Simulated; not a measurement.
# A CdBr2/MgBr2 heterostructure: alignment and tunnelling, part 4 of 4

Wanted: offsets, T(E) and decay with thickness for CdBr2/MgBr2. The lead is CdBr2 1T layers and the layer set into it MgBr2 1T layers, on a common net of side 3.83 Å (-4.2 % and +0.0 % against typed lattice constants near PBE's). Layer spacings come from each crystal relaxed along the normal on that net, and the joins take the mean spacing. The first steps treat the bulk crystals alone.

PBE+D3(BJ) DFT, plane waves, PAW files (the session's first sound run).

So far. Step 8 (Band offsets): The valence offset is -0.29 eV. Inside the windows the averaged potential varies by 0.001 eV at most, within the program's limit of 0.03 eV. By hand: the valence edge lies +1.199 eV from the mean potential in the first crystal and +1.131 eV in the second, and the means differ by -0.224 eV across the join, so the offset is (+1.131) − (+1.199) + (-0.224) = -0.292 eV. Step 10 (Relaxing the interfaces): The largest force component on a free atom ends at 0.0017 eV/Å.

## 11. T(E) with relaxed joins, stack CdBr2 12 / MgBr2 6, barrier thickness 12.5 Å

This step: PBE DFT, plane waves, PAW files; ballistic transmission by layer matching, the first crystal as both leads.

T(E) again on the relaxed positions.

The input, input.yaml:

```yaml
crystal:
  lattice:
    - [3.83, 0.0, 0.0]
    - [-1.915, 3.3168772965, 0.0]
    - [0.0, 0.0, 38.5742249846]
  atoms:
    - { symbol: Br, position: [0.3333333333, 0.6666666667, 0.0] }
    - { symbol: Cd, position: [0.0, 0.0, 0.043038705] }
    - { symbol: Br, position: [0.6666666667, 0.3333333333, 0.08607741] }
    - { symbol: Br, position: [0.3333333333, 0.6666666667, 0.1688096661] }
    - { symbol: Cd, position: [0.0, 0.0, 0.2118483712] }
    - { symbol: Br, position: [0.6666666667, 0.3333333333, 0.2548870762] }
    - { symbol: Br, position: [0.3333333333, 0.6666666667, 0.3376193323] }
    - { symbol: Cd, position: [0.0, 0.0, 0.3806580373] }
    - { symbol: Br, position: [0.6666666667, 0.3333333333, 0.4236967423] }
    - { symbol: Br, position: [0.3333333333, 0.6666666667, 0.5064289984] }
    - { symbol: Cd, position: [0.0, 0.0, 0.5494677035] }
    - { symbol: Br, position: [0.6666666667, 0.3333333333, 0.5925064085] }
    - { symbol: Br, position: [0.3333333333, 0.6666666667, 0.6759856686] }
    - { symbol: Mg, position: [0.0, 0.0, 0.7150628704] }
    - { symbol: Br, position: [0.6666666667, 0.3333333333, 0.7541400721] }
    - { symbol: Br, position: [0.3333333333, 0.6666666667, 0.8383663363] }
    - { symbol: Mg, position: [0.0, 0.0, 0.8774435381] }
    - { symbol: Br, position: [0.6666666667, 0.3333333333, 0.9165207399] }
kpoints:
  mp_grid: { grid: [8, 8, 1] }
scf:
  occupations: { method: fixed }
  max_iter: 120
hamiltonian:
  xc: pbe
output:
  eigenvalues: true
  dos: null
  transmission:
    leads: [[4, 7]]
    kpoints: [[0.0, 0.0]]
    e_range: [-1.5, 4.8]
    de: 0.08
  write_potential: true
  write_density: true
  volumetric_format: npy
checkpoint:
  write: relaxed.run
  compress: false
  write_wavefunctions: false
```

Command:

```sh
$ dft run input.yaml --threads 4 --pin off --max-ram 10240MiB --backend cpu --events-out ev --progress --plain --runs-dir out
```

Numbers of over 12 decimals in the logs are rounded to 6 here.

Output:

```text
[...]
Crystal: 18 atoms, lattice volume = 490.033 Å³
Basis set: ecut = 420 eV, 9561 PW (Γ)
Bands: 111, of which v1, the nominal top of the filled ones, is band 92 counted from 1 (91 counted from 0)
Symmetry: 12 space group operations
[...]
k-points: 10 of 64
[...]
SCF iter   1: F=—  HF=-70282.556773 eV  |F-HF|=—  |Δ(HF+E_count)|=         —  Δρ=5.32e-4  dr2=1.28e-2  ethr=1.77e-3  ⟨swp⟩=5.5  Hψ=3748  notcnv=0  defer=162
[...]
SCF iter   7: F=-70282.554066 eV  HF=-70282.554066 eV  |F-HF|=2.91e-9  |Δ(HF+E_count)|=   9.59e-8  Δρ=2.71e-6  dr2=5.99e-8  ethr=5.43e-11  ⟨swp⟩=24.9  Hψ=6918  notcnv=0
SCF 1 converged in 7 iterations: F = -70282.554066 eV  dr2 = 5.99e-8
[...]
transmission: 11 of 70 steps passed
transmission: 15 of 70 steps passed
[...]
transmission: 70 of 70 steps passed
SCF converged after 7 iterations
Free energy (F): -70282.554066 eV
[...]
Internal energy: -70282.554066 eV  (E = F + TS)
E sigma→0 (E₀):  -70282.554066 eV
Fermi energy:    4.320157 eV
[...]
--- Band table (eV; the first three rows and the last of 10) ---
  k-point 0: bands = [... 88 lower, 4.2934, 4.2934, 4.3202, 4.3202, 7.2396, 7.5521, 7.9022, 8.2996, ... 15 higher]
  k-point 1: bands = [... 88 lower, 4.1595, 4.2028, 4.2488, 4.2822, 7.8285, 8.0321, 8.2839, 8.5253, ... 15 higher]
  k-point 2: bands = [... 88 lower, 4.0359, 4.0938, 4.1564, 4.2017, 8.3076, 8.4190, 8.5676, 8.6982, ... 15 higher]
  k-point 9: bands = [... 88 lower, 3.6798, 3.7051, 3.7879, 3.8531, 8.2274, 8.3396, 8.4812, 8.6015, ... 15 higher]
--- Transmission ---
  basis      : 109 plane waves across, 70 finite elements along
  points     : 1, as listed
[...]
channels       : 0.000000e0 a spin
[...]
slowest decay  : 0.2293 /Å at (0.0000, 0.0000)
  junction   : crystal 0 to crystal 0, 11.43 to 43.49 Å
    transmission   : 0.000000e0 a spin
[...]
```

Run time: 10 s. Hardware: 4 threads of Intel Xeon Platinum 8488C (Sapphire Rapids), shared host; peak memory 1.5 GiB; 38 s of CPU time.

Numbers from this step:

* free energy: -70282.5541 eV

One spin. Table of transmission, mean over the listed wavevectors by energy, zero at the highest filled level on the SCF mesh:

```
energy (eV)  transmission, mean over the listed wavevectors
    -1.5000                                           0.677
    -1.2600                                           0.844
    -1.0200                                           0.968
    -0.8600                                           0.996
    -0.7800                                           0.936
    -0.4600                                           0.852
    -0.2200                                               0
     0.0200                                               0
     0.2600                                               0
     0.5000                                               0
     0.7400                                               0
     0.9800                                               0
     1.2200                                               0
     1.4600                                               0
     1.7800                                               0
     2.0200                                               0
     2.2600                                               0
     2.5000                                               0
     2.7400                                               0
     2.9800                                         0.00537
     3.2200                                          0.0127
     3.4600                                          0.0198
     3.7800                                          0.0278
     4.0200                                          0.0226
     4.2600                                               0
     4.5000                                               0
```

At the listed wavevectors the lead's channels close after -0.06 eV and open again at +2.82 eV (grid energies). At +3.02 eV, 0.2 eV over the upper of these grid energies, the mean transmission is 0.0066, and at -0.26 eV it is 0. In the worse lead the potential repeats within 3.5 meV, which the program lets pass.

## 12. Band offsets on the relaxed joins

This step: Band offsets by the line-up of averaged potentials, PBE DFT, plane waves, PAW files.

The spacings at the joins set the interface dipole, so the alignment is repeated on the relaxed stack.

The input, align.yaml:

```yaml
offset:
  left: { bulk: { run: CdBr2.run }, window: [7.064, 15.756], period: 6.5117 }
  right:
    bulk: { run: MgBr2.run }
    window: [27.627, 33.891]
    period: 6.2637
  interface: { run: relaxed.run, axis: 3 }
```

Command:

```sh
$ dft align-bands align.yaml -- --threads 4 --pin off
```

Output:

```text
valence offset -0.292 eV, conduction offset +1.241 eV (right less left)
[...]
line-up -0.2243 eV
```

Elapsed: 0.07 s, on 4 threads.

The valence offset is -0.29 eV. Inside the windows the averaged potential varies by 0.001 eV at most, within the program's limit of 0.03 eV. By hand: the valence edge lies +1.199 eV from the mean potential in the first crystal and +1.131 eV in the second, and the means differ by -0.224 eV across the join, so the offset is (+1.131) − (+1.199) + (-0.224) = -0.292 eV.

## 13. A repeat with changed settings

This step: PBE DFT, plane waves, PAW files; ballistic transmission by layer matching, the first crystal as both leads; changed: kpoints.mp_grid.grid = [3, 3, 1], scf.mixing.algorithm = "msr1", scf.mixing.beta = 0.3, scf.mixing.ndim = 16.

System of this step: CdBr2 (12) / MgBr2 (3). The cell holds 15 atoms: 10 Br, 4 Cd and 1 Mg. Cell: a = 3.830 Å, b = 3.830 Å, c = 32.311 Å, α = 90.0°, β = 90.0°, γ = 120.0°. Regions: 0: CdBr2, 12 atoms (8 Br and 4 Cd); 1: MgBr2, 3 atoms (2 Br and 1 Mg). The structure's axis is c.

This run repeats an earlier one, its twin (the barrier run, CdBr2 12 / MgBr2 3), with four settings changed (kpoints.mp_grid.grid, scf.mixing.algorithm, scf.mixing.beta, scf.mixing.ndim; files written aside). It is meant to test how the run responds to these settings. Where the input is shown as a difference, that is against the step before, not the twin.

The input, input.yaml:

```yaml
crystal:
  lattice:
    - [3.83, 0.0, 0.0]
    - [-1.915, 3.3168772965, 0.0]
    - [0.0, 0.0, 32.3105165751]
  atoms:
    - { symbol: Br, position: [0.3333333333, 0.6666666667, 0.0] }
    - { symbol: Cd, position: [0.0, 0.0, 0.0513821773] }
    - { symbol: Br, position: [0.6666666667, 0.3333333333, 0.1027643546] }
    - { symbol: Br, position: [0.3333333333, 0.6666666667, 0.2015350645] }
    - { symbol: Cd, position: [0.0, 0.0, 0.2529172418] }
    - { symbol: Br, position: [0.6666666667, 0.3333333333, 0.304299419] }
    - { symbol: Br, position: [0.3333333333, 0.6666666667, 0.403070129] }
    - { symbol: Cd, position: [0.0, 0.0, 0.4544523062] }
    - { symbol: Br, position: [0.6666666667, 0.3333333333, 0.5058344835] }
    - { symbol: Br, position: [0.3333333333, 0.6666666667, 0.6046051934] }
    - { symbol: Cd, position: [0.0, 0.0, 0.6559873707] }
    - { symbol: Br, position: [0.6666666667, 0.3333333333, 0.707369548] }
    - { symbol: Br, position: [0.3333333333, 0.6666666667, 0.807032076] }
    - { symbol: Mg, position: [0.0, 0.0, 0.853684774] }
    - { symbol: Br, position: [0.6666666667, 0.3333333333, 0.900337472] }
kpoints:
  mp_grid: { grid: [3, 3, 1] }
scf:
  occupations: { method: fixed }
  max_iter: 120
  mixing: { algorithm: msr1, beta: 0.3, ndim: 16 }
hamiltonian:
  xc: pbe
output:
  eigenvalues: true
  transmission:
    leads: [[4, 7]]
    kpoints: [[0.0, 0.0]]
    e_range: [-1.5, 4.8]
    de: 0.08
  write_potential: true
  write_density: true
  volumetric_format: npy
```

Command:

```sh
$ dft run input.yaml --threads 4 --pin off --max-ram 10240MiB --backend cpu --events-out ev --progress --plain --runs-dir out
```

Output:

```text
[...]
Crystal: 15 atoms, lattice volume = 410.461 Å³
Basis set: ecut = 420 eV, 8051 PW (Γ)
Bands: 96, of which v1, the nominal top of the filled ones, is band 80 counted from 1 (79 counted from 0)
Symmetry: 12 space group operations
[...]
k-points: 3 of 9
[...]
SCF iter   1: F=—  HF=-62787.374691 eV  |F-HF|=—  |Δ(HF+E_count)|=         —  Δρ=1.38e-3  dr2=2.01e-2  ethr=1.77e-3  ⟨swp⟩=5.3  Hψ=950  notcnv=0  defer=41
[...]
SCF iter   8: F=-62787.371620 eV  HF=-62787.371620 eV  |F-HF|=5.45e-9  |Δ(HF+E_count)|=   4.44e-8  Δρ=1.96e-6  dr2=1.89e-8  ethr=6.25e-11  ⟨swp⟩=22.7  Hψ=1560  notcnv=0
SCF 1 converged in 8 iterations: F = -62787.371620 eV  dr2 = 1.89e-8
[...]
transmission: 11 of 59 steps passed
transmission: 13 of 59 steps passed
[...]
transmission: 59 of 59 steps passed
SCF converged after 8 iterations
Free energy (F): -62787.371620 eV
[...]
Internal energy: -62787.371620 eV  (E = F + TS)
E sigma→0 (E₀):  -62787.371620 eV
Fermi energy:    4.600029 eV
[...]
--- Band table (eV) ---
  k-point 0: bands = [... 76 lower, 4.5716, 4.5716, 4.6000, 4.6000, 7.4856, 7.8592, 8.1322, 8.5935, ... 12 higher]
  k-point 1: bands = [... 76 lower, 4.2390, 4.3041, 4.3755, 4.4293, 8.3102, 8.4511, 8.6655, 8.8238, ... 12 higher]
  k-point 2: bands = [... 76 lower, 3.9766, 3.9766, 4.0713, 4.0713, 8.4577, 8.6137, 8.7883, 8.9778, ... 12 higher]
--- Transmission ---
  basis      : 109 plane waves across, 59 finite elements along
  points     : 1, as listed
[...]
channels       : 0.000000e0 a spin
[...]
slowest decay  : 0.2280 /Å at (0.0000, 0.0000)
  junction   : crystal 0 to crystal 0, 11.43 to 37.23 Å
    transmission   : 0.000000e0 a spin
[...]
```

It took 4.4 s on 4 threads; peak memory 0.84 GiB; 16 s of CPU time.

Residual by cycle:

cycle, log10 residual and a bar from the least value:
```
        1       -1.7 ##############################
        2       -2.2 ###########################
        3       -2.9 ########################
        4       -3.9 ###################
        5       -4.6 ################
        6       -5.8 ##########
        7       -6.9 ####
        8       -7.7
```

The run finished with changed settings (kpoints.mp_grid.grid = [3, 3, 1], scf.mixing.algorithm = "msr1", scf.mixing.beta = 0.3 and scf.mixing.ndim = 16); it serves as a test.

The mean transmission between -1.50 and +4.74 eV is 0.156 against 0.159 in the twin: a change of -2 %, at 0.57 times the CPU time.

The two runs compared:

```
                              quantity   this run  sound run  difference
                      free energy (eV)  -62787.37  -62787.91       0.537
                     Fermi energy (eV)     4.6000     4.5658      0.0342
                gap on the k-mesh (eV)     2.8855     2.9026     -0.0171
potential step in the lower lead (meV)        2.5        3.7       -1.20
```

One result that differs is the potential step in the lower lead, 2.5 meV against 3.7 meV.

## 14. Summary of results

- valence-band offset (barrier less lead): -0.292 eV
- conduction-band offset (barrier less lead): 1.24 eV
- valence-band offset, relaxed joins: -0.292 eV
- conduction-band offset, relaxed joins: 1.24 eV

On joins as laid the valence offset is -0.29 eV and the conduction offset +1.24 eV. The second crystal's gap straddles the lead's (type I), so it is a barrier for electrons and for holes. Relaxing the joins leaves the cell's gap unchanged within 5 meV. The offsets join the lowest edges, whatever their valley, so carriers of one wavevector can meet a higher barrier. On relaxed joins the offsets are -0.29 and +1.24 eV, of the same type. A semilocal functional narrows gaps, and that error enters the offsets. The transmission is the mean over the listed wavevectors alone, without spin-orbit coupling.

[Logs are printed without paths, hosts, clocks, repeated set-up lines and the standing remarks that a program may print on its own settings, such as how far it seeks lower states.]

[Hosts, paths, dates, database ids (printed as entryN), source tags and the programs' standing remarks are cut or masked in the printed files.]
